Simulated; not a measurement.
# MgSe (001) on Rh(100): work function and capacitance, part 5 of 5

Aim: how a film of MgSe (001) changes the work function of Rh(100), and how thick it looks to a field.

Plane-wave DFT, PBE-D3(BJ), built-in PAW.

So far, work function, upper face (eV): step 2 (the bare metal) 5.08; step 3 (10 atoms, units 1) 3.81; step 6 (12 atoms, units 2) 3.94; step 10 (14 atoms, units 3) 3.83; step 14 (18 atoms, units 5) 3.85.

**18. The same run with other settings**

This step: plane-wave DFT, PBE-D3(BJ), built-in PAW.

System of this step: 1 unit of MgSe (001) on Rh(100). The cell holds 10 atoms: 8 Rh, 1 Mg and 1 Se. Its edges and angles: a = 3.861 Å, b = 3.861 Å, c = 26.379 Å, α = 90.0°, β = 90.0°, γ = 90.0°. Regions: metal, 8 atoms (8 Rh); film, 2 atoms (1 Mg and 1 Se). Vacuum lies along c.

An input spoilt on purpose, to show how the run answers: it repeats the earlier run at 0.1 V/Å, 1 unit with efield.ramp_position from 0.9529 to 0.46, and scf.max_iter set to 75.

Contents of input.yaml:

```yaml
crystal:
  lattice:
    - [3.86080303, 0.0, 0.0]
    - [0.0, 3.86080303, 0.0]
    - [0.0, 0.0, 26.379071636]
  atoms:
    - { symbol: Rh, position: [0.0, 0.5, 0.341179558] }
    - { symbol: Rh, position: [0.5, 0.0, 0.341179558] }
    - { symbol: Rh, position: [0.0, 0.0, 0.4122974466] }
    - { symbol: Rh, position: [0.5, 0.5, 0.4122974466] }
    - { symbol: Rh, position: [0.0, 0.5, 0.4839162803] }
    - { symbol: Rh, position: [0.5, 0.0, 0.4839162803] }
    - { symbol: Rh, position: [0.0, 0.0, 0.5578196931] }
    - { symbol: Rh, position: [0.5, 0.5, 0.5491834183] }
    - { symbol: Mg, position: [0.5, 0.5, 0.645369766] }
    - { symbol: Se, position: [0.0, 0.0, 0.6534322235] }
kpoints:
  mp_grid: { grid: [10, 10, 1] }
hamiltonian:
  xc: pbe
  dispersion: d3bj
scf:
  occupations: { method: fermi_dirac, width: 0.1 }
  convergence: { dr2_threshold: 1.0e-10 }
  max_iter: 75
efield:
  axis: 3
  dipole_correction: true
  ramp_position: 0.46
  ramp_width: 0.0804
  amplitude: 0.1
output:
  write_potential: true
  write_density: true
  volumetric_format: npy
```

The run is started by

```console
$ dft run input.yaml --threads 4 --pin off --max-ram 12288MiB --backend cpu --events-out ev --progress --plain --runs-dir out
```

Numbers of over 12 decimals in the logs are rounded to 6 here.

Log:

```text
Engine: dft, aarch64-unknown-linux-gnu
Pseudopotentials: kind: paw
Pseudopotential: Rh, paw, valence charge 17, recommended cutoff 420 eV (normal), Rh.paw
Pseudopotential: Mg, paw, valence charge 10, recommended cutoff 420 eV (normal), Mg.paw
Pseudopotential: Se, paw, valence charge 16, recommended cutoff 420 eV (normal), Se.paw
Functional definition: PBE
  parameter kappa = 0.804
  parameter beta = 0.066725
  exchange = pbe_x(kappa = kappa, mu = beta*pi^2/3)
  correlation = pbe_c(beta = beta)
Crystal: 10 atoms, lattice volume = 393.201 Å³
Basis set: ecut = 420 eV, 7745 PW (Γ)
Bands: 98, of which v1, the nominal top of the filled ones, is band 81 counted from 1 (80 counted from 0)
Symmetry: 8 space group operations
Space group: P4mm (ITA 99), of the structure as read, at distance tolerance 7.3e-5 Å
k-points: 21 of 100
Non-local potential: Rh, projectors of the file, l = 0: 3, l = 1: 2, l = 2: 2, l = 3: 1
Non-local potential: Mg, projectors of the file, l = 0: 3, l = 1: 2, l = 2: 1
Non-local potential: Se, projectors of the file, l = 0: 2, l = 1: 2, l = 2: 3, l = 3: 1
PAW form: soft (Blöchl's): semilocal exchange-correlation on the pseudo side does not see the compensation charge
PAW one-centre angular grid: Rh, 590 points (default); XC on 64 Gauss nodes
PAW one-centre angular grid: Mg, 110 points (default); XC on 64 Gauss nodes
PAW one-centre angular grid: Se, 590 points (default); XC on 64 Gauss nodes
Initial density: superposition of atomic densities (neutral atoms: chi_scale 0, normalization atom, screened)
Initial wavefunctions: pseudopotential atomic-orbital guess
Functional: x = pbe(κ = 0.804, μ = 0.219515), c = pbe(β = 0.066725)
Error: efield: ion 4 (Rh) at fractional coordinate 0.4839 along the field axis lies inside the sawtooth ramp with 2 of the planes that the density is read on at each end, [0.4489, 0.5515] — the ramp must sit in vacuum (an ion there feels the fictitious reversed slope); set or move the ramp (efield.ramp_position / ramp_width) or move the geometry
```

Elapsed: 0.27 s, on 4 threads of Arm Neoverse V1, shared host; peak memory 0.55 GiB.

The program refused the input before any cycle.

The program's message: “Error: efield: ion 4 (Rh) at fractional coordinate 0.4839 along the field axis lies inside the sawtooth ramp with 2 of the planes that the density is read on at each end, [0.4489, 0.5515] — the ramp m …”

The fault put into the input: the ramp among the atoms.

**19. The same run with other settings**

Another changed input: it repeats the earlier run at 0.1 V/Å, 1 unit with basis.ecutwfc to 250 eV.

input.yaml, as its differences from that of step 18:

```diff
@@ -24,3 +24,2 @@
   convergence: { dr2_threshold: 1.0e-10 }
-  max_iter: 75
 efield:
@@ -28,3 +27,3 @@
   dipole_correction: true
-  ramp_position: 0.46
+  ramp_position: 0.9529
   ramp_width: 0.0804
@@ -35 +34,3 @@
   volumetric_format: npy
+basis:
+  ecutwfc: "250 eV"
```

Log:

```text
Warning: basis.ecutwfc = 250 eV is below the records' recommended 420 eV, and the density's cutoff is lower with it unless basis.ecutrho_ratio is high enough to keep the records' density cutoff: compare with a run at a higher cutoff
[...]
Crystal: 10 atoms, lattice volume = 393.201 Å³
Basis set: ecut = 250 eV, 3425 PW (Γ)
Bands: 98, of which v1, the nominal top of the filled ones, is band 81 counted from 1 (80 counted from 0)
Symmetry: 8 space group operations
[...]
k-points: 21 of 100
[...]
SCF iter   1: F=—  HF=-58611.610786 eV  |F-HF|=—  |Δ(HF+E_count)|=         —  Δρ=6.98e-2  dr2=2.04e1  ethr=3.10e-3  p=0.092 e·Å  D=4.24e-2 V/Å  ΔV_dip=-1.12 eV  dr2_dipole=4.33e-1  V_vac-E_F(+/−)=6.26/5.02 eV  ⟨swp⟩=8.6  Hψ=8740  notcnv=0  defer=20
[...]
SCF iter  14: F=-58606.019177 eV  HF=-58606.019177 eV  |F-HF|=1.02e-10  |Δ(HF+E_count)|=  8.73e-11  Δρ=7.14e-8  dr2=2.73e-11  ethr=1.00e-12  p=0.195 e·Å  D=8.96e-2 V/Å  ΔV_dip=-2.36 eV  dr2_dipole=1.68e-12  V_vac-E_F(+/−)=4.47/4.47 eV  ⟨swp⟩=12.3  Hψ=6038  notcnv=0
WARN: efield: at this solve's end the planar-averaged density reaches 9.99e-5 e/Å³ inside the ramp window [0.9150, 0.0712] (bound 1e-5 e/Å³), and -7.79e-5 e/Å³ on another of its planes; by the running means of the window's planes the mean density over a ramp is at most 2.12e-5 e/Å³, which is held to the bound (the quickstart, § The vacuum guard, A window that rings); the window's nearer edge stands 6.90 Å from this s [...]
SCF 1 converged in 14 iterations: F = -58606.019177 eV  dr2 = 2.73e-11
[...]
SCF converged after 14 iterations
Free energy (F): -58606.019177 eV
[...]
Internal energy: -58605.555170 eV  (E = F + TS)
E sigma→0 (E₀):  -58605.787173 eV
Entropy (-TS):   -0.464008 eV (-46.401 meV/atom)
Fermi energy:    4.364395 eV
Dipole field:    D = 0.089618 V/Å  (p = 0.194736 e·Å, saw-weighted, corrected)
Work function:   not extracted (applied field tilts the vacuum); planar V_es + V_field profile in the machine report
[...]
Vacuum region:   at the solve's end the planar-averaged density reaches 9.99e-5 e/Å³ inside the ramp window [0.9150, 0.0712] (bound 1e-5 e/Å³), and -7.79e-5 e/Å³ on another of its planes; by the running means of the window's planes the mean density over a ramp is at most 2.12e-5 e/Å³, which is held to the bound (the quickstart, § The vacuum guard, A window that rings)
[...]
--- Band table (eV; the first three rows and the last of 21) ---
  k-point 0: bands = [... 77 lower, 4.5265, 4.5265, 4.6323, 4.8044, 5.0241, 5.0542, 5.0542, 5.3168, ... 13 higher]
  k-point 1: bands = [... 77 lower, 4.4534, 4.4717, 4.5993, 4.6977, 4.9284, 4.9639, 5.0410, 5.0621, ... 13 higher]
  k-point 2: bands = [... 77 lower, 4.1815, 4.2064, 4.2958, 4.4583, 4.5484, 4.6671, 4.6994, 4.9592, ... 13 higher]
  k-point 20: bands = [... 77 lower, 4.1412, 4.1412, 4.1894, 4.5939, 4.7698, 4.7698, 4.7980, 4.9393, ... 13 higher]
```

Run time: 20 s. Hardware: 4 threads; peak memory 0.83 GiB.

```csv
quantity,this run,earlier run,difference
dipole along the normal (e·Å),0.1947,0.1954,-6.3e-4
```

The dipole moves by under 0.5 % or 5e-5 e·Å.

With this change the program also warns of density in the ramp of the sawtooth; these numbers are not the system's.

**20. Outcome**

```yaml
work_function_of_the_strained_metal: 5.08 eV
work_function_with_1_unit: 3.81 eV
work_function_with_2_units: 3.94 eV
work_function_with_3_units: 3.83 eV
work_function_with_5_units: 3.85 eV
vacuum_equivalent_thickness_3_units_atoms_held: -0.510 Å
```

The thickest film changes the work function by -1.23 eV, to 3.85 eV; no ε of the film was obtained. The change is set by the first layers and then levels off. A fall is what compression of the metal's electron tail, or electrons passing from film to metal, would give. In some field runs the program warns of electrons in the vacuum, so the response of those films is left out. Film thickness counts from the metal's top layer to the film's top atom, and the fit includes the thinnest film, which has no interior. The metal is strained by 1.6 % against its tabulated lattice to fit the film, and one registry was run.

[Logs are printed without paths, hosts, clocks, repeated set-up lines and the standing remarks that a program may print on its own settings, such as how far it seeks lower states.]

[Hosts, paths, dates, database ids (printed as entryN), source tags and the programs' standing remarks are cut or masked in the printed files.]

[Maps of the electrostatic potential energy from the program leave out the sawtooth potential of an applied field or a dipole correction, so their vacuum need not be flat; planar profiles and work functions include it.]
